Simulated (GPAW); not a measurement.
# Ballistic transport through a W chain with one Ti atom in line, from relaxation to T(E)

Aim: the conductance of a W chain with one Ti atom in line after relaxation, and whether geometry, basis or functional moves it most.

Calculated with GPAW 26.7.0; GPAW LCAO, PAW setups; relaxation of the junction within the symmetry of its start, lead ends held, in the first sound run; inputs show where later runs differ.

## (1) The starting structure

The cell holds 17 atoms: 16 W and 1 Ti. Its edges and angles: a = 9.000 Å, b = 9.000 Å, c = 38.152 Å, α = 90.0°, β = 90.0°, γ = 90.0°. Regions: left lead, 8 atoms (8 W); channel, 1 atom (1 Ti); right lead, 8 atoms (8 W). Vacuum lies along a and b. The structure is stacked along c, and the current runs across the ab planes.

## (2) Relaxation

Transmission follows bond lengths closely, so the atoms between the held lead ends are relaxed first, within whatever symmetry the start has.

Input file run.py:

```python
import json
from ase import Atoms
from ase.constraints import FixAtoms
from ase.optimize import BFGS
from gpaw import GPAW, FermiDirac

device = Atoms(
    ['W', 'W', 'W', 'W', 'W', 'W', 'W', 'W', 'Ti', 'W', 'W', 'W', 'W', 'W', 'W', 'W', 'W'],
    positions=[
        [4.50000, 4.50000, 1.12500],
        [4.50000, 4.50000, 3.37500],
        [4.50000, 4.50000, 5.62500],
        [4.50000, 4.50000, 7.87500],
        [4.50000, 4.50000, 10.12500],
        [4.50000, 4.50000, 12.37500],
        [4.50000, 4.50000, 14.62500],
        [4.50000, 4.50000, 16.87500],
        [4.50000, 4.50000, 19.07620],
        [4.50000, 4.50000, 21.27740],
        [4.50000, 4.50000, 23.52740],
        [4.50000, 4.50000, 25.77740],
        [4.50000, 4.50000, 28.02740],
        [4.50000, 4.50000, 30.27740],
        [4.50000, 4.50000, 32.52740],
        [4.50000, 4.50000, 34.77740],
        [4.50000, 4.50000, 37.02740]],
    cell=[[9.0, 0.0, 0.0], [0.0, 9.0, 0.0], [0.0, 0.0, 38.1524]],
    pbc=True)

device.set_constraint(FixAtoms([0, 1, 2, 3, 4, 5, 6, 10, 11, 12, 13, 14, 15, 16]))
device.calc = GPAW(mode='lcao', basis='dzp', xc='PBE', h=0.18,
                   kpts={'size': (1, 1, 2), 'gamma': True},
                   symmetry={'tolerance': 1e-3, 'extra_ids': [1, 1, 1, 1, 1, 1, 1, 0, 0, 0, 1, 1, 1, 1, 1, 1, 1]},
                   occupations=FermiDirac(0.1), maxiter=250,
                   mixer=dict(beta=0.1, nmaxold=8, weight=100.0),
                   convergence=dict(density=0.0001), txt='relax.txt')
path = []
opt = BFGS(device, maxstep=0.15)
opt.attach(lambda: path.append((device.get_potential_energy(), device.positions.tolist(), device.get_forces().tolist())))
relaxed = bool(opt.run(fmax=0.05, steps=50))
json.dump(dict(relaxed=relaxed, path=path, positions=device.positions.tolist(), moments=device.get_magnetic_moments().tolist(),
               forces=device.get_forces(apply_constraint=False).tolist()), open('result.json', 'w'))
```

Launch:

```
> OMP_NUM_THREADS=1 OPENBLAS_NUM_THREADS=1 python run.py
```

Log:

```text
Step          Energy          fmax
BFGS:    0      -87.596799        0.609955
BFGS:    1      -87.605684        0.401140
BFGS:    2      -87.612361        0.012203
```

The job ended after 5.9 min (1 thread of Arm Neoverse V2, shared host; peak memory 2 GiB).

The steps of the relaxation:

```tsv
step	energy less that of the first step (eV)	largest force (eV/Å)
1	0.0000	0.6100
2	-0.0098	0.4011
3	-0.0183	0.0122
```

The atoms that moved most (Å):

```tsv
atom	dx	dy	dz	length
W10	0.000	0.000	0.025	0.025
W8	0.000	0.000	-0.025	0.025
```

The relaxation lowered the energy of the cell by 0.0183 eV (energies extrapolated to zero smearing; the optimiser's log prints free energies). The largest force left on a free atom is 0.012 eV/Å.

## (3) Double-zeta polarised basis

The script solves lead and junction separately, takes H and S in the orbital basis, and joins semi-infinite leads through their self-energies; the dzp basis is the working standard.

This step: GPAW LCAO, PAW setups; Landauer transmission from Green's functions with principal layers (ASE), zero bias (GPAW 26.7.0).

Input file run.py:

```python
import json
import numpy as np
from ase import Atoms
from ase.transport.calculators import TransportCalculator
from gpaw import GPAW, FermiDirac
from gpaw.lcao.tools import get_lcao_hamiltonian
from scipy.linalg import eigh

# The junction with lead layers at both ends, along the third cell vector
device = Atoms(
    ['W', 'W', 'W', 'W', 'W', 'W', 'W', 'W', 'Ti', 'W', 'W', 'W', 'W', 'W', 'W', 'W', 'W'],
    positions=[
        [4.50000, 4.50000, 1.12500],
        [4.50000, 4.50000, 3.37500],
        [4.50000, 4.50000, 5.62500],
        [4.50000, 4.50000, 7.87500],
        [4.50000, 4.50000, 10.12500],
        [4.50000, 4.50000, 12.37500],
        [4.50000, 4.50000, 14.62500],
        [4.50000, 4.50000, 16.84955],
        [4.50000, 4.50000, 19.07620],
        [4.50000, 4.50000, 21.30285],
        [4.50000, 4.50000, 23.52740],
        [4.50000, 4.50000, 25.77740],
        [4.50000, 4.50000, 28.02740],
        [4.50000, 4.50000, 30.27740],
        [4.50000, 4.50000, 32.52740],
        [4.50000, 4.50000, 34.77740],
        [4.50000, 4.50000, 37.02740]],
    cell=[[9.0, 0.0, 0.0], [0.0, 9.0, 0.0], [0.0, 0.0, 38.1524]],
    pbc=True)

# One principal layer of the lead: the first 5 atoms of the device
lead = Atoms(
    ['W', 'W', 'W', 'W', 'W'],
    positions=[
        [4.50000, 4.50000, 1.12500],
        [4.50000, 4.50000, 3.37500],
        [4.50000, 4.50000, 5.62500],
        [4.50000, 4.50000, 7.87500],
        [4.50000, 4.50000, 10.12500]],
    cell=[[9.0, 0.0, 0.0], [0.0, 9.0, 0.0], [0.0, 0.0, 11.25]],
    pbc=True)

settings = dict(mode='lcao', basis='dzp', xc='PBE', h=0.2,
                occupations=FermiDirac(0.1), maxiter=250,
                mixer=dict(beta=0.1, nmaxold=8, weight=100.0),
                convergence=dict(density=0.0001))
energies = np.arange(-2, 2 + 1e-9, 0.025)
eta = 0.0001
n1, n2 = 1, 1
# k and -k transmit alike, so half of the mesh across the current serves
mesh = [(i, j) for i in range(n1) for j in range(n2) if (i, j) <= (-i % n1, -j % n2)]
weights = np.array([1 if (i, j) == (-i % n1, -j % n2) else 2 for i, j in mesh]) / (n1 * n2)


def ground_state(atoms, size, txt):
    atoms.calc = GPAW(kpts={'size': size, 'gamma': True}, symmetry={'tolerance': 1e-3}, txt=txt, **settings)
    atoms.get_potential_energy()
    return atoms.calc.get_fermi_level()


def blocks(atoms, fermi, points, nz, cells):
    """H - E_F S and S between cell 0 and the cells above it, at each point across the current."""
    kz = np.arange(nz) / nz
    calc = atoms.calc.fixed_density(kpts=[(*k, z) for k in points for z in kz], symmetry='off', txt=None)
    H, S = get_lcao_hamiltonian(calc)
    H = (H - fermi * S).reshape(len(H), len(points), nz, *S.shape[1:])
    S = S.reshape(H.shape[1:])
    phases = [np.exp(-2j * np.pi * kz * R) / nz for R in cells]
    return [(np.einsum('skzij,z->ksij', H, p), np.einsum('kzij,z->kij', S, p)) for p in phases]


def pair(a, b):
    return np.block([[a, b], [b.T.conj(), a]])


def count_channels(h, s, cells, nk=240):
    """Half the number of times that the lead's bands cross each energy, unfolded to its shortest repeat."""
    b = len(h) // cells
    bands = []
    for k in (np.arange(nk + 1) + 0.5) / nk:
        hk, sk = h[:b, :b].copy(), s[:b, :b].copy()
        for R in range(1, cells):
            phase, block = np.exp(2j * np.pi * k * R), slice(R * b, (R + 1) * b)
            hk += h[:b, block] * phase + (h[:b, block] * phase).T.conj()
            sk += s[:b, block] * phase + (s[:b, block] * phase).T.conj()
        w, u = eigh(sk)
        x = u[:, w > 1e-5] / w[w > 1e-5]**0.5  # drop near-dependent combinations
        bands.append(np.r_[eigh(x.T.conj() @ hk @ x, eigvals_only=True), [1e9] * (w <= 1e-5).sum()])
    below = np.array(bands)[:, :, None] < energies
    return (below[1:] != below[:-1]).sum((0, 1)) / 2


fermi_lead = ground_state(lead, (1, 1, 10), 'lead.txt')
fermi_device = ground_state(device, (1, 1, 2), 'device.txt')
T, channels, eigen, tail, misfit, shifts = [], [], [], 0.0, 0.0, []
for first in range(0, len(mesh), 384):
    points = [(i / n1, j / n2) for i, j in mesh[first:first + 384]]
    (H0k, S0k), (H1k, S1k), (H2k, _) = blocks(lead, fermi_lead, points, 5, range(3))
    [(Hk, Sk)] = blocks(device, fermi_device, points, 2, [0])
    tail = max(tail, abs(H2k).max())
    for H0, S0, H1, S1, H, S in zip(H0k, S0k, H1k, S1k, Hk, Sk):
        n = len(S0)
        # Shift the lead onto the potential of the device's first layer
        shift = ((H[:, 0, 0] - H0[:, 0, 0]) / S0[0, 0]).real.mean()
        shifts.append(shift)
        misfit = max(misfit, abs(H[:, :n, :n] - H0 - shift * S0).max())
        Tk, Ck, Ek = [], [], []
        for s in range(len(H)):
            t = s % len(H0)  # a lead without moments serves both spins
            h1, s1 = pair(H0[t] + shift * S0, H1[t] + shift * S1), pair(S0, S1)
            leads = dict(h1=h1, s1=s1, energies=energies, eta=eta, eta1=eta, eta2=eta)
            calc = TransportCalculator(h=H[s], s=S, eigenchannels=3, **leads)
            Tk.append(calc.get_transmission())
            Ek.append(np.sort(calc.eigenchannels_ne, axis=0)[::-1])
            Ck.append(count_channels(h1, s1, 10))
        T.append(Tk)
        channels.append(Ck)
        eigen.append(Ek)
T, channels = np.array(T), np.array(channels)
mean, open_channels = np.einsum('kse,k->se', T, weights), np.einsum('kse,k->se', channels, weights)

print(f'basis functions: device {len(S)}, principal layer {n}')
print(f'Fermi level: lead {fermi_lead:.4f} eV, device {fermi_device:.4f} eV; lead shifted by {np.mean(shifts):.4f} eV')
print(f'largest coupling past the next layer {tail:.2e} eV, largest misfit of the first layer {misfit:.3f} eV')
print('  E-E_F (eV)   ' + 'T (one spin)  channels')
for e, t, c in zip(energies, mean.T, open_channels.T):
    print(f'{e:10.3f}  ', *[f'{x:11.4e}' for x in t], *[f'{x:9.4f}' for x in c])

kT = 8.617333e-5 * 300
fine = np.linspace(energies[0], energies[-1], 4001)
both = np.exp(np.interp(fine, energies, np.log(np.maximum(mean.sum(0) * 2 / len(mean), 1e-30))))
fermi = lambda mu: 1 / (1 + np.exp(np.clip((fine - mu) / kT, -200, 200)))
slope = fermi(0) * (1 - fermi(0)) / kT
G = np.trapezoid(both * slope, fine) / 2
seebeck = -np.trapezoid(both * slope * fine, fine) / (2 * G * 300) * 1e6
print(f'conductance at 300 K: {G:.5g} G0 a cell; thermopower {seebeck:.4g} uV/K')
bias = [0.1, 0.2, 0.5, 1.0, 1.5, 2.0]
current = [38.74 * np.trapezoid(both * (fermi(V / 2) - fermi(-V / 2)), fine) for V in bias]
for V, I in zip(bias, current):
    print(f'current from the zero-bias T(E) at {V} V: {I:.5g} uA')
zero = abs(energies).argmin()
json.dump(dict(energies=energies.tolist(), T=mean.tolist(), channels=open_channels.tolist(), G=G, seebeck=seebeck,
               bias=bias, current=current, tail=tail, misfit=misfit, shift=np.mean(shifts), n_device=len(S), n_lead=n,
               fermi=[fermi_lead, fermi_device], energy=device.get_potential_energy(),
               moments=device.get_magnetic_moments().tolist(), mesh=mesh, weights=weights.tolist(),
               T_k=T[:, :, zero].tolist(), eigen=np.array(eigen[0]).tolist()), open('result.json', 'w'))
```

Log:

```text
basis functions: device 493, principal layer 145
Fermi level: lead -2.6609 eV, device -2.6095 eV; lead shifted by 0.0066 eV
largest coupling past the next layer 7.88e-06 eV, largest misfit of the first layer 0.029 eV
  E-E_F (eV)   T (one spin)  [channel counts left out]
    -2.000    2.3122e+00
    -1.975    2.3412e+00
    -1.950    2.3679e+00
    -1.925    2.3925e+00
    -1.900    2.4151e+00
    -1.875    2.4361e+00
    -1.850    2.4557e+00
    -1.825    2.4744e+00
    -1.800    2.4924e+00
    -1.775    2.5100e+00
    -1.750    2.5272e+00
    -1.725    2.5461e+00
    -1.700    2.5624e+00
    -1.675    2.5807e+00
    -1.650    2.5968e+00
    -1.625    2.6136e+00
[...]
1.825    2.5648e+00
     1.850    2.0982e+00
     1.875    1.7330e+00
     1.900    1.7358e+00
     1.925    1.7385e+00
     1.950    1.7411e+00
     1.975    1.7432e+00
     2.000    1.7443e+00
conductance at 300 K: 4.5952 G0 a cell; thermopower -1.842 uV/K
current from the zero-bias T(E) at 0.1 V: 35.573 uA
current from the zero-bias T(E) at 0.2 V: 70.973 uA
current from the zero-bias T(E) at 0.5 V: 175.16 uA
current from the zero-bias T(E) at 1.0 V: 341.87 uA
current from the zero-bias T(E) at 1.5 V: 502.21 uA
current from the zero-bias T(E) at 2.0 V: 661.82 uA
```

Run time: 3.8 min. Hardware: 1 thread; peak memory 1.5 GiB.

Numbers from this step:

* conductance: 4.595 G₀
* largest coupling past the next principal layer: 7.88e-6 eV
* largest misfit of the first principal layer: 0.02891 eV
* shift that aligns the lead: 0.006607 eV
* basis functions of the junction: 493
* basis functions of a principal layer: 145
* transmission at the Fermi level (one spin): 4.607

One spin. Transmission, zone mean against energy, zero at the Fermi level:

```tsv
energy (eV)	transmission, zone mean
-2.000	2.31
-1.900	2.42
-1.800	2.49
-1.700	2.56
-1.600	2.63
-1.500	2.69
-1.400	2.75
-1.300	2.80
-1.200	2.84
-1.100	2.89
-1.000	2.95
-0.900	3.01
-0.800	3.07
-0.700	3.23
-0.600	3.50
-0.500	3.66
-0.400	3.86
-0.300	4.06
-0.200	4.24
-0.100	4.44
0.000	4.61
0.100	4.67
0.200	4.67
0.300	4.67
0.400	4.69
0.500	4.75
0.600	4.83
0.700	4.95
0.800	5.11
0.900	5.26
1.000	5.35
1.100	5.38
1.200	5.35
1.300	5.27
1.400	5.01
1.500	4.34
1.600	3.59
1.700	3.48
1.800	2.94
1.900	1.74
2.000	1.74
```

Not self-consistent under bias; the bias window is split evenly. The current through one cell, from the zero-bias transmission by bias:

```tsv
bias (V)	current through one cell, from the zero-bias transmission (mA)
0.100	0.0356
0.200	0.0710
0.500	0.175
1.000	0.342
1.500	0.502
2.000	0.662
```

Table of transmission of the three most open eigenchannels by energy, zero at the Fermi level:

```tsv
energy (eV)	channel 1	channel 2	channel 3
-2.000	0.801	0.531	0.531
-1.900	0.809	0.559	0.559
-1.800	0.815	0.586	0.586
-1.700	0.818	0.610	0.610
-1.600	0.819	0.633	0.633
-1.500	0.820	0.653	0.653
-1.400	0.823	0.672	0.672
-1.300	0.829	0.689	0.689
-1.200	0.838	0.706	0.706
-1.100	0.848	0.723	0.723
-1.000	0.859	0.740	0.740
-0.900	0.869	0.758	0.758
-0.800	0.878	0.777	0.777
-0.700	0.885	0.797	0.797
-0.600	0.893	0.817	0.817
-0.500	0.899	0.837	0.837
-0.400	0.904	0.857	0.857
-0.300	0.909	0.876	0.876
-0.200	0.913	0.892	0.892
-0.100	0.917	0.907	0.907
0.000	0.921	0.919	0.919
0.100	0.929	0.929	0.925
0.200	0.936	0.936	0.929
0.300	0.940	0.940	0.933
0.400	0.943	0.943	0.938
0.500	0.943	0.943	0.943
0.600	0.948	0.942	0.942
0.700	0.954	0.939	0.939
0.800	0.959	0.934	0.934
0.900	0.964	0.927	0.927
1.000	0.968	0.917	0.917
1.100	0.972	0.907	0.904
1.200	0.976	0.923	0.920
1.300	0.980	0.938	0.935
1.400	0.983	0.946	0.943
1.500	0.986	0.935	0.932
1.600	0.988	0.909	0.905
1.700	0.990	0.877	0.872
1.800	0.992	0.724	0.613
1.900	0.993	0.730	0.0125
2.000	0.994	0.737	0.0130
```

Couplings past the next layer reach 7.9e-6 eV, small enough to drop; the matrix elements of the cell's first layer differ from the bulk lead's by up to 0.029 eV. That layer keeps its own values in the calculation, and only beyond it is the lead taken as perfect. The Fermi levels of lead and junction count from different zeros of potential, one for each periodic cell; with both set to zero, the small remaining shift is what aligns them. Without spin-orbit coupling, which is large for these atoms, channel counts and T are those of the scalar-relativistic bands. By hand: G = 4.595 × 77.48 μS = 356 μS, a resistance of 2.81 kΩ; at 0.1 V a linear junction would pass 35.6 μA, and the integral over the bias window gives 35.6 μA.

## (4) GPAW, szp: basis = "szp(dzp)"

The second zeta is dropped, the polarisation orbitals stay.

run.py, as its differences from that of step 3:

```diff
@@ -44,3 +44,3 @@
 
-settings = dict(mode='lcao', basis='dzp', xc='PBE', h=0.2,
+settings = dict(mode='lcao', basis='szp(dzp)', xc='PBE', h=0.2,
                 occupations=FermiDirac(0.1), maxiter=250,
```

Log:

```text
basis functions: device 272, principal layer 80
Fermi level: lead -2.6334 eV, device -2.5654 eV; lead shifted by -0.0065 eV
largest coupling past the next layer 7.88e-06 eV, largest misfit of the first layer 0.035 eV
  E-E_F (eV)   T (one spin)  [channel counts left out]
    -2.000    2.3533e+00
    -1.975    2.3731e+00
    -1.950    2.3929e+00
    -1.925    2.4125e+00
    -1.900    2.4320e+00
    -1.875    2.4511e+00
    -1.850    2.4699e+00
    -1.825    2.4882e+00
    -1.800    2.5060e+00
    -1.775    2.5233e+00
    -1.750    2.5387e+00
    -1.725    2.5561e+00
    -1.700    2.5719e+00
    -1.675    2.5870e+00
    -1.650    2.6016e+00
    -1.625    2.6158e+00
[...]
1.825    2.3340e+00
     1.850    1.6669e+00
     1.875    1.6591e+00
     1.900    1.6505e+00
     1.925    1.6411e+00
     1.950    1.6306e+00
     1.975    1.6191e+00
     2.000    1.6063e+00
conductance at 300 K: 4.4862 G0 a cell; thermopower -1.71 uV/K
current from the zero-bias T(E) at 0.1 V: 34.738 uA
current from the zero-bias T(E) at 0.2 V: 69.347 uA
current from the zero-bias T(E) at 0.5 V: 171.43 uA
current from the zero-bias T(E) at 1.0 V: 334.46 uA
current from the zero-bias T(E) at 1.5 V: 491.7 uA
current from the zero-bias T(E) at 2.0 V: 649.31 uA
```

Wall time 1.9 min (1 thread); peak memory 1.4 GiB.

Numbers from this step:

| Quantity | Value |
| --- | --- |
| conductance | 4.486 G₀ |
| largest misfit of the first principal layer | 0.03543 eV |
| shift that aligns the lead | -0.006501 eV |
| basis functions of the junction | 272 |
| basis functions of a principal layer | 80 |
| transmission at the Fermi level (one spin) | 4.494 |

One spin. The transmission, zone mean by energy, zero at the Fermi level:

energy (eV), transmission, zone mean and a bar from the least value:
```
   -2.000       2.35 ######
   -1.900       2.43 #######
   -1.800       2.51 #######
   -1.700       2.57 ########
   -1.600       2.63 ########
   -1.500       2.68 #########
   -1.400       2.73 #########
   -1.300       2.79 ##########
   -1.200       2.84 ##########
   -1.100       2.90 ###########
   -1.000       2.95 ###########
   -0.900       3.01 ###########
   -0.800       3.07 ############
   -0.700       3.20 #############
   -0.600       3.43 ###############
   -0.500       3.62 ################
   -0.400       3.79 ##################
   -0.300       3.97 ###################
   -0.200       4.17 #####################
   -0.100       4.35 ######################
    0.000       4.49 ########################
    0.100       4.56 ########################
    0.200       4.58 ########################
    0.300       4.57 ########################
    0.400       4.57 ########################
    0.500       4.61 #########################
    0.600       4.70 #########################
    0.700       4.84 ##########################
    0.800       5.01 ############################
    0.900       5.16 #############################
    1.000       5.26 ##############################
    1.075       5.28 ##############################
    1.100       5.28 ##############################
    1.200       5.22 #############################
    1.300       5.01 ############################
    1.400       4.55 ########################
    1.500       3.86 ##################
    1.600       3.56 ################
    1.700       3.44 ###############
    1.800       2.86 ##########
    1.900       1.65 
    2.000       1.61
```

Not self-consistent under bias; the bias window is split evenly. Current through one cell, from the zero-bias transmission against bias:

```tsv
bias (V)	current through one cell, from the zero-bias transmission (mA)
0.100	0.0347
0.200	0.0693
0.500	0.171
1.000	0.334
1.500	0.492
2.000	0.649
```

The transmission of the three most open eigenchannels by energy, zero at the Fermi level:

```tsv
energy (eV)	channel 1	channel 2	channel 3
-2.000	0.791	0.548	0.548
-1.800	0.792	0.596	0.596
-1.600	0.796	0.637	0.637
-1.400	0.810	0.673	0.673
-1.200	0.831	0.706	0.706
-1.000	0.853	0.739	0.739
-0.800	0.873	0.775	0.775
-0.600	0.890	0.813	0.813
-0.400	0.903	0.852	0.852
-0.200	0.911	0.887	0.887
0.000	0.918	0.914	0.914
0.200	0.931	0.931	0.926
0.400	0.936	0.936	0.936
0.600	0.947	0.931	0.931
0.800	0.958	0.917	0.917
1.000	0.968	0.889	0.889
1.200	0.977	0.930	0.927
1.400	0.983	0.947	0.944
1.600	0.988	0.921	0.917
1.800	0.992	0.688	0.593
2.000	0.995	0.611	4.1e-5
```

The conductance, 4.49 G₀, lies 2.4 % below that of the dzp run.

[end of part 1 of 2]

[Logs are printed without paths, hosts, clocks, repeated set-up lines and the standing remarks that a program may print on its own settings, such as how far it seeks lower states.]

[Hosts, paths, dates, database ids (printed as entryN), source tags and the programs' standing remarks are cut or masked in the printed files.]
